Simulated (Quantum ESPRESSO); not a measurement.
# 2H-WTe2, 1 layer, rectangular cell, stepped through strain along the first axis, part 6 of 7

Wanted: a table for 2H-WTe2, 1 layer, rectangular cell against strain along the first axis, and what can be fitted to it.

Quantum ESPRESSO 7.5; plane-wave DFT, PBE, GBRV ultrasoft pseudopotentials.

So far. Step 6 (Band structure, -4 %): Along this path the valence top lies between Γ and X and the conduction bottom between Γ and X. Step 7 (Relaxation with pw.x, -3 %): The relaxation lowers the energy by 3 meV an atom.

## Step 9: Relaxation with pw.x, 3 %

The input, m7.relax.in:

```
&control
  prefix = 'm7.relax'
  outdir = './out'
  pseudo_dir = './pseudo'
  nstep = 40
  forc_conv_thr = 0.0003
  calculation = 'relax'
  tstress = .true.
/
&system
  ibrav = 0
  nat = 6
  ntyp = 2
  ecutwfc = 50
  ecutrho = 250
  occupations = 'smearing'
  smearing = 'fd'
  degauss = 0.002
/
&electrons
  conv_thr = 1e-09
  mixing_beta = 0.4
  electron_maxstep = 120
  mixing_mode = 'plain'
/
&ions
/
ATOMIC_SPECIES
  Te  127.6000  te_pbe_v1.uspp.F.UPF
  W   183.8400  w_pbe_v1.2.uspp.F.UPF
CELL_PARAMETERS angstrom
  3.67422389186000 0.00000000000000 0.00000000000000
  0.00000000000000 6.17897495900000 0.00000000000000
  0.00000000000000 0.00000000000000 18.98363184400000
ATOMIC_POSITIONS crystal
  Te  0.999999999900 0.333329881800 0.404193827800
  Te  0.500000000000 0.833330105400 0.404193810000
  W   0.000000000000 0.000006632200 0.500000000000
  W   0.500000000000 0.500006726600 0.500000000000
  Te  0.999999999900 0.333329881800 0.595806172200
  Te  0.500000000000 0.833330105400 0.595806190000
K_POINTS automatic
  8 6 1 0 0 0
```

The run is started by

```
> OMP_NUM_THREADS=1 mpirun -n 4 pw.x -nk 2 -in m7.relax.in > m7.relax.out
```

The log of the run:

```text
[banner, memory and clock lines left out]
Program PWSCF v.7.5 starts
[...]
Message from routine setup:
[...]
number of electrons       =        52.00
     number of Kohn-Sham states=           31
     kinetic-energy cutoff     =      50.0000  Ry
     charge density cutoff     =     250.0000  Ry
[...]
number of k points=    20  Fermi-Dirac smearing, width (Ry)=  0.0020
[...]
Dense  grid:   194273 G-vectors     FFT dimensions: (  36,  60, 192)
[...]
negative rho (up, down):  1.295E-01 0.000E+00
     Starting wfcs are   42 randomized atomic wfcs
[...]
negative rho (up, down):  1.329E-01 0.000E+00
[...]
estimated scf accuracy    <       0.23422501 Ry
[...]
negative rho (up, down):  1.334E-01 0.000E+00
[...]
estimated scf accuracy    <       0.35840638 Ry
[...]
negative rho (up, down):  1.367E-01 0.000E+00
[...]
estimated scf accuracy    <       0.01364105 Ry
[...]
negative rho (up, down):  1.371E-01 0.000E+00
[...]
estimated scf accuracy    <       0.02355238 Ry
[...]
negative rho (up, down):  1.377E-01 0.000E+00
[...]
estimated scf accuracy    <       0.00116102 Ry
[...]
negative rho (up, down):  1.381E-01 0.000E+00
[...]
estimated scf accuracy    <       0.00603514 Ry
[...]
negative rho (up, down):  1.380E-01 0.000E+00
[...]
estimated scf accuracy    <       0.00043732 Ry
[...]
negative rho (up, down):  1.380E-01 0.000E+00
[...]
estimated scf accuracy    <       0.00007147 Ry
[...]
negative rho (up, down):  1.379E-01 0.000E+00
[...]
estimated scf accuracy    <       0.00003556 Ry
[...]
negative rho (up, down):  1.379E-01 0.000E+00
[...]
estimated scf accuracy    <       0.00001209 Ry
[...]
negative rho (up, down):  1.379E-01 0.000E+00
[...]
estimated scf accuracy    <       0.00000053 Ry
[...]
negative rho (up, down):  1.379E-01 0.000E+00
[...]
estimated scf accuracy    <       0.00000011 Ry
[...]
negative rho (up, down):  1.379E-01 0.000E+00
[...]
estimated scf accuracy    <       0.00000008 Ry
[...]
negative rho (up, down):  1.379E-01 0.000E+00
[...]
estimated scf accuracy    <       0.00000023 Ry
[...]
negative rho (up, down):  1.378E-01 0.000E+00
[...]
estimated scf accuracy    <       0.00000021 Ry
[...]
negative rho (up, down):  1.378E-01 0.000E+00
[...]
estimated scf accuracy    <       0.00000015 Ry
[...]
negative rho (up, down):  1.378E-01 0.000E+00
[...]
estimated scf accuracy    <       0.00000002 Ry
[...]
negative rho (up, down):  1.378E-01 0.000E+00
[...]
estimated scf accuracy    <          1.7E-09 Ry
[...]
negative rho (up, down):  1.378E-01 0.000E+00
[...]
estimated scf accuracy    <          1.3E-09 Ry
[...]
negative rho (up, down):  1.378E-01 0.000E+00
[...]
the Fermi energy is     1.0648 ev
!    total energy              =    -424.28974496 Ry
     estimated scf accuracy    <          2.4E-10 Ry
     smearing contrib. (-TS)   =      -0.00000000 Ry
     internal energy E=F+TS    =    -424.28974496 Ry
[...]
one-electron contribution =   -1506.40668821 Ry
     hartree contribution      =     754.20417041 Ry
     xc contribution           =    -140.12976390 Ry
     ewald contribution        =     468.04253673 Ry
     convergence has been achieved in  20 iterations
     negative rho (up, down):  1.378E-01 0.000E+00
[...]
Total force =     0.026037     Total SCF correction =     0.000028
[...]
negative rho (up, down):  1.378E-01 0.000E+00
[...]
negative rho (up, down):  1.379E-01 0.000E+00
[...]
negative rho (up, down):  1.379E-01 0.000E+00
[...]
estimated scf accuracy    <       0.00003521 Ry
[...]
negative rho (up, down):  1.379E-01 0.000E+00
[...]
estimated scf accuracy    <       0.00005552 Ry
[...]
negative rho (up, down):  1.379E-01 0.000E+00
[...]
estimated scf accuracy    <       0.00000189 Ry
[...]
negative rho (up, down):  1.379E-01 0.000E+00
[...]
estimated scf accuracy    <       0.00000170 Ry
[...]
negative rho (up, down):  1.379E-01 0.000E+00
[...]
estimated scf accuracy    <       0.00000061 Ry
[...]
negative rho (up, down):  1.379E-01 0.000E+00
[...]
estimated scf accuracy    <       0.00000006 Ry
[...]
negative rho (up, down):  1.379E-01 0.000E+00
[...]
estimated scf accuracy    <          7.1E-09 Ry
[...]
negative rho (up, down):  1.379E-01 0.000E+00
[...]
the Fermi energy is     1.0512 ev
!    total energy              =    -424.29032021 Ry
     estimated scf accuracy    <          2.2E-10 Ry
     smearing contrib. (-TS)   =      -0.00000000 Ry
     internal energy E=F+TS    =    -424.29032021 Ry
[...]
one-electron contribution =   -1508.68356647 Ry
     hartree contribution      =     755.33609631 Ry
     xc contribution           =    -140.14572226 Ry
     ewald contribution        =     469.20287221 Ry
     convergence has been achieved in   8 iterations
     negative rho (up, down):  1.379E-01 0.000E+00
[...]
Total force =     0.018188     Total SCF correction =     0.000025
[...]
negative rho (up, down):  1.379E-01 0.000E+00
[...]
negative rho (up, down):  1.379E-01 0.000E+00
[...]
negative rho (up, down):  1.379E-01 0.000E+00
[...]
estimated scf accuracy    <       0.00004412 Ry
[...]
negative rho (up, down):  1.379E-01 0.000E+00
[...]
estimated scf accuracy    <       0.00007192 Ry
[...]
negative rho (up, down):  1.379E-01 0.000E+00
[...]
estimated scf accuracy    <       0.00000206 Ry
[...]
negative rho (up, down):  1.379E-01 0.000E+00
[...]
estimated scf accuracy    <       0.00000218 Ry
[...]
negative rho (up, down):  1.379E-01 0.000E+00
[...]
estimated scf accuracy    <       0.00000088 Ry
[...]
negative rho (up, down):  1.379E-01 0.000E+00
[...]
estimated scf accuracy    <       0.00000007 Ry
[...]
negative rho (up, down):  1.379E-01 0.000E+00
[...]
estimated scf accuracy    <          9.4E-09 Ry
[...]
negative rho (up, down):  1.379E-01 0.000E+00
[...]
estimated scf accuracy    <          2.2E-10 Ry
[...]
negative rho (up, down):  1.379E-01 0.000E+00
[...]
estimated scf accuracy    <          1.3E-10 Ry
[...]
negative rho (up, down):  1.379E-01 0.000E+00
[...]
the Fermi energy is     1.0368 ev
!    total energy              =    -424.29071008 Ry
     estimated scf accuracy    <          2.2E-11 Ry
     smearing contrib. (-TS)   =      -0.00000000 Ry
     internal energy E=F+TS    =    -424.29071008 Ry
[...]
one-electron contribution =   -1511.23677572 Ry
     hartree contribution      =     756.60529546 Ry
     xc contribution           =    -140.16384868 Ry
     ewald contribution        =     470.50461887 Ry
     convergence has been achieved in  10 iterations
     negative rho (up, down):  1.379E-01 0.000E+00
[...]
Total force =     0.009889     Total SCF correction =     0.000015
[...]
negative rho (up, down):  1.379E-01 0.000E+00
[...]
negative rho (up, down):  1.377E-01 0.000E+00
[...]
negative rho (up, down):  1.378E-01 0.000E+00
[...]
estimated scf accuracy    <       0.00006588 Ry
[...]
negative rho (up, down):  1.377E-01 0.000E+00
[...]
estimated scf accuracy    <       0.00010071 Ry
[...]
negative rho (up, down):  1.377E-01 0.000E+00
[...]
estimated scf accuracy    <       0.00000303 Ry
[...]
negative rho (up, down):  1.377E-01 0.000E+00
[...]
estimated scf accuracy    <       0.00000299 Ry
[...]
negative rho (up, down):  1.377E-01 0.000E+00
[...]
estimated scf accuracy    <       0.00000205 Ry
[...]
negative rho (up, down):  1.377E-01 0.000E+00
[...]
estimated scf accuracy    <       0.00000015 Ry
[...]
negative rho (up, down):  1.377E-01 0.000E+00
[...]
estimated scf accuracy    <       0.00000001 Ry
[...]
negative rho (up, down):  1.377E-01 0.000E+00
[...]
estimated scf accuracy    <          1.8E-09 Ry
[...]
negative rho (up, down):  1.377E-01 0.000E+00
[...]
estimated scf accuracy    <          1.1E-10 Ry
[...]
negative rho (up, down):  1.377E-01 0.000E+00
[...]
estimated scf accuracy    <          5.5E-11 Ry
[...]
negative rho (up, down):  1.377E-01 0.000E+00
[...]
the Fermi energy is     1.0168 ev
!    total energy              =    -424.29087292 Ry
     estimated scf accuracy    <          1.3E-11 Ry
     smearing contrib. (-TS)   =      -0.00000000 Ry
     internal energy E=F+TS    =    -424.29087292 Ry
[...]
one-electron contribution =   -1514.40018057 Ry
     hartree contribution      =     758.17777147 Ry
     xc contribution           =    -140.18660070 Ry
     ewald contribution        =     472.11813688 Ry
     convergence has been achieved in  11 iterations
     negative rho (up, down):  1.377E-01 0.000E+00
[...]
Total force =     0.001980     Total SCF correction =     0.000009
[...]
negative rho (up, down):  1.377E-01 0.000E+00
[...]
negative rho (up, down):  1.378E-01 0.000E+00
[...]
negative rho (up, down):  1.378E-01 0.000E+00
[...]
estimated scf accuracy    <       0.00000010 Ry
[...]
negative rho (up, down):  1.378E-01 0.000E+00
[...]
estimated scf accuracy    <       0.00000009 Ry
[...]
negative rho (up, down):  1.378E-01 0.000E+00
[...]
estimated scf accuracy    <       0.00000001 Ry
[...]
negative rho (up, down):  1.378E-01 0.000E+00
[...]
estimated scf accuracy    <          8.7E-09 Ry
[...]
negative rho (up, down):  1.378E-01 0.000E+00
[...]
estimated scf accuracy    <          2.9E-09 Ry
[...]
negative rho (up, down):  1.378E-01 0.000E+00
[...]
estimated scf accuracy    <          1.2E-10 Ry
[...]
negative rho (up, down):  1.378E-01 0.000E+00
[...]
estimated scf accuracy    <          1.4E-10 Ry
[...]
negative rho (up, down):  1.378E-01 0.000E+00
[...]
the Fermi energy is     1.0162 ev
!    total energy              =    -424.29087592 Ry
     estimated scf accuracy    <          7.4E-12 Ry
     smearing contrib. (-TS)   =      -0.00000000 Ry
     internal energy E=F+TS    =    -424.29087592 Ry
[...]
one-electron contribution =   -1514.47569696 Ry
     hartree contribution      =     758.21537524 Ry
     xc contribution           =    -140.18719094 Ry
     ewald contribution        =     472.15663675 Ry
     convergence has been achieved in   8 iterations
     negative rho (up, down):  1.378E-01 0.000E+00
[...]
Total force =     0.001159     Total SCF correction =     0.000004
[...]
negative rho (up, down):  1.378E-01 0.000E+00
[...]
negative rho (up, down):  1.378E-01 0.000E+00
[...]
negative rho (up, down):  1.378E-01 0.000E+00
[...]
estimated scf accuracy    <       0.00000015 Ry
[...]
negative rho (up, down):  1.378E-01 0.000E+00
[...]
estimated scf accuracy    <       0.00000014 Ry
[...]
negative rho (up, down):  1.378E-01 0.000E+00
[...]
estimated scf accuracy    <       0.00000002 Ry
[...]
negative rho (up, down):  1.378E-01 0.000E+00
[...]
estimated scf accuracy    <       0.00000003 Ry
[...]
negative rho (up, down):  1.378E-01 0.000E+00
[...]
estimated scf accuracy    <          3.4E-09 Ry
[...]
negative rho (up, down):  1.378E-01 0.000E+00
[...]
estimated scf accuracy    <          5.9E-10 Ry
[...]
negative rho (up, down):  1.378E-01 0.000E+00
[...]
estimated scf accuracy    <          6.5E-11 Ry
[...]
negative rho (up, down):  1.378E-01 0.000E+00
[...]
estimated scf accuracy    <          1.5E-11 Ry
[...]
negative rho (up, down):  1.378E-01 0.000E+00
[...]
the Fermi energy is     1.0159 ev
!    total energy              =    -424.29087745 Ry
     estimated scf accuracy    <          2.9E-13 Ry
     smearing contrib. (-TS)   =      -0.00000000 Ry
     internal energy E=F+TS    =    -424.29087745 Ry
[...]
one-electron contribution =   -1514.58992442 Ry
     hartree contribution      =     758.27215046 Ry
     xc contribution           =    -140.18806567 Ry
     ewald contribution        =     472.21496218 Ry
     convergence has been achieved in   9 iterations
     negative rho (up, down):  1.378E-01 0.000E+00
[...]
Total force =     0.000220     Total SCF correction =     0.000002
[...]
negative rho (up, down):  1.378E-01 0.000E+00
[...]
```

Elapsed: 4.4 min, on 4 MPI ranks of Intel Xeon 6975P-C (Granite Rapids), shared host; peak memory 1.8 GiB; 18 min of CPU time.

The steps of the relaxation:

| step | energy less that of the first step (eV) | largest force (eV/Å) |
| --- | --- | --- |
| 1 | 0.0000 | 0.3033 |
| 2 | -0.0078 | 0.2180 |
| 3 | -0.0131 | 0.1231 |
| 4 | -0.0153 | 0.0278 |
| 5 | -0.0154 | 0.0161 |
| 6 | -0.0154 | 0.0031 |

The atoms that moved most (Å):

| atom | dx | dy | dz | length |
| --- | --- | --- | --- | --- |
| Te5 | 0.000 | 0.005 | -0.021 | 0.022 |
| Te1 | 0.000 | 0.005 | 0.021 | 0.022 |
| Te2 | 0.000 | 0.005 | 0.021 | 0.022 |
| Te6 | 0.000 | 0.005 | -0.021 | 0.022 |
| W4 | 0.000 | -0.010 | 0.000 | 0.010 |
| W3 | 0.000 | -0.010 | 0.000 | 0.010 |

The relaxation lowers the energy by 3 meV an atom.

Numbers from this step:

* free energy: -5772.7715 eV
* Fermi energy: 1.016 eV

## Step 10: Ground state, 3 %

The input, m7.scf.in:

```
&control
  prefix = 'm7.scf'
  outdir = './out'
  pseudo_dir = './pseudo'
  calculation = 'scf'
  tprnfor = .true.
/
&system
  ibrav = 0
  nat = 6
  ntyp = 2
  ecutwfc = 40
  ecutrho = 200
  occupations = 'smearing'
  smearing = 'fd'
  degauss = 0.002
  nbnd = 30
/
&electrons
  conv_thr = 1e-09
  mixing_beta = 0.4
  electron_maxstep = 120
  mixing_mode = 'plain'
/
ATOMIC_SPECIES
  Te  127.6000  te_pbe_v1.uspp.F.UPF
  W   183.8400  w_pbe_v1.2.uspp.F.UPF
CELL_PARAMETERS angstrom
  3.67422389186000 0.00000000000000 0.00000000000000
  0.00000000000000 6.17897495900000 0.00000000000000
  0.00000000000000 0.00000000000000 18.98363184400000
ATOMIC_POSITIONS crystal
  Te  0.999999999900 0.334169882200 0.405307754900
  Te  0.500000000000 0.834169811100 0.405307739400
  W   0.000000000000 -0.001673067500 0.500000000000
  W   0.500000000000 0.498327014200 0.500000000000
  Te  0.999999999900 0.334169882200 0.594692245100
  Te  0.500000000000 0.834169811100 0.594692260600
K_POINTS automatic
  8 6 1 0 0 0
```

The run is started by

```
> OMP_NUM_THREADS=1 mpirun -n 4 pw.x -nk 2 -in m7.scf.in > m7.scf.out
```

The log of the run:

```text
[banner, memory and clock lines left out]
Program PWSCF v.7.5 starts
[...]
Message from routine setup:
[...]
number of electrons       =        52.00
     number of Kohn-Sham states=           30
     kinetic-energy cutoff     =      40.0000  Ry
     charge density cutoff     =     200.0000  Ry
[...]
number of k points=    20  Fermi-Dirac smearing, width (Ry)=  0.0020
[...]
Dense  grid:   139055 G-vectors     FFT dimensions: (  32,  54, 162)
[...]
negative rho (up, down):  1.343E-01 0.000E+00
     Starting wfcs are   42 randomized atomic wfcs
[...]
negative rho (up, down):  1.369E-01 0.000E+00
[...]
estimated scf accuracy    <       0.23127890 Ry
[...]
negative rho (up, down):  1.371E-01 0.000E+00
[...]
estimated scf accuracy    <       0.32347733 Ry
[...]
negative rho (up, down):  1.397E-01 0.000E+00
[...]
estimated scf accuracy    <       0.01465579 Ry
[...]
negative rho (up, down):  1.398E-01 0.000E+00
[...]
estimated scf accuracy    <       0.04527274 Ry
[...]
negative rho (up, down):  1.403E-01 0.000E+00
[...]
estimated scf accuracy    <       0.01152897 Ry
[...]
negative rho (up, down):  1.405E-01 0.000E+00
[...]
estimated scf accuracy    <       0.00491463 Ry
[...]
negative rho (up, down):  1.406E-01 0.000E+00
[...]
estimated scf accuracy    <       0.00142007 Ry
[...]
negative rho (up, down):  1.406E-01 0.000E+00
[...]
estimated scf accuracy    <       0.00062970 Ry
[...]
negative rho (up, down):  1.406E-01 0.000E+00
[...]
estimated scf accuracy    <       0.00001836 Ry
[...]
negative rho (up, down):  1.405E-01 0.000E+00
[...]
estimated scf accuracy    <       0.00001996 Ry
[...]
negative rho (up, down):  1.405E-01 0.000E+00
[...]
estimated scf accuracy    <       0.00000030 Ry
[...]
negative rho (up, down):  1.405E-01 0.000E+00
[...]
estimated scf accuracy    <       0.00000197 Ry
[...]
negative rho (up, down):  1.405E-01 0.000E+00
[...]
estimated scf accuracy    <       0.00000011 Ry
[...]
negative rho (up, down):  1.405E-01 0.000E+00
[...]
estimated scf accuracy    <       0.00000005 Ry
[...]
negative rho (up, down):  1.405E-01 0.000E+00
[...]
estimated scf accuracy    <          5.0E-09 Ry
[...]
negative rho (up, down):  1.405E-01 0.000E+00
[...]
estimated scf accuracy    <          4.9E-09 Ry
[...]
negative rho (up, down):  1.405E-01 0.000E+00
[...]
the Fermi energy is     1.0156 ev
!    total energy              =    -424.28045823 Ry
     estimated scf accuracy    <          2.1E-10 Ry
     smearing contrib. (-TS)   =      -0.00000000 Ry
     internal energy E=F+TS    =    -424.28045823 Ry
[...]
one-electron contribution =   -1514.55583866 Ry
     hartree contribution      =     758.24988788 Ry
     xc contribution           =    -140.18946972 Ry
     ewald contribution        =     472.21496226 Ry
     convergence has been achieved in  17 iterations
     negative rho (up, down):  1.405E-01 0.000E+00
[...]
Total force =     0.000215     Total SCF correction =     0.000027
[...]
```

Wall time 45 s (4 MPI ranks); peak memory 1.3 GiB; 3 min of CPU time.

Read from the output:

| Item | Value |
| --- | --- |
| free energy | -5772.6297 eV |
| valence top, on the run's zero | 0.5398 eV |
| conduction bottom, on the run's zero | 1.490 eV |
| gap by band count | 0.9502 eV |

(Continued in part 7 of 7.)

[Logs are printed without paths, hosts, clocks, repeated set-up lines and the standing remarks that a program may print on its own settings, such as how far it seeks lower states.]

[Hosts, paths, dates, database ids (printed as entryN), source tags and the programs' standing remarks are cut or masked in the printed files.]

[Maps of the electrostatic potential energy from the unnamed code leave out the sawtooth potential of an applied field or a dipole correction, so their vacuum need not be flat; planar profiles and work functions include it.]
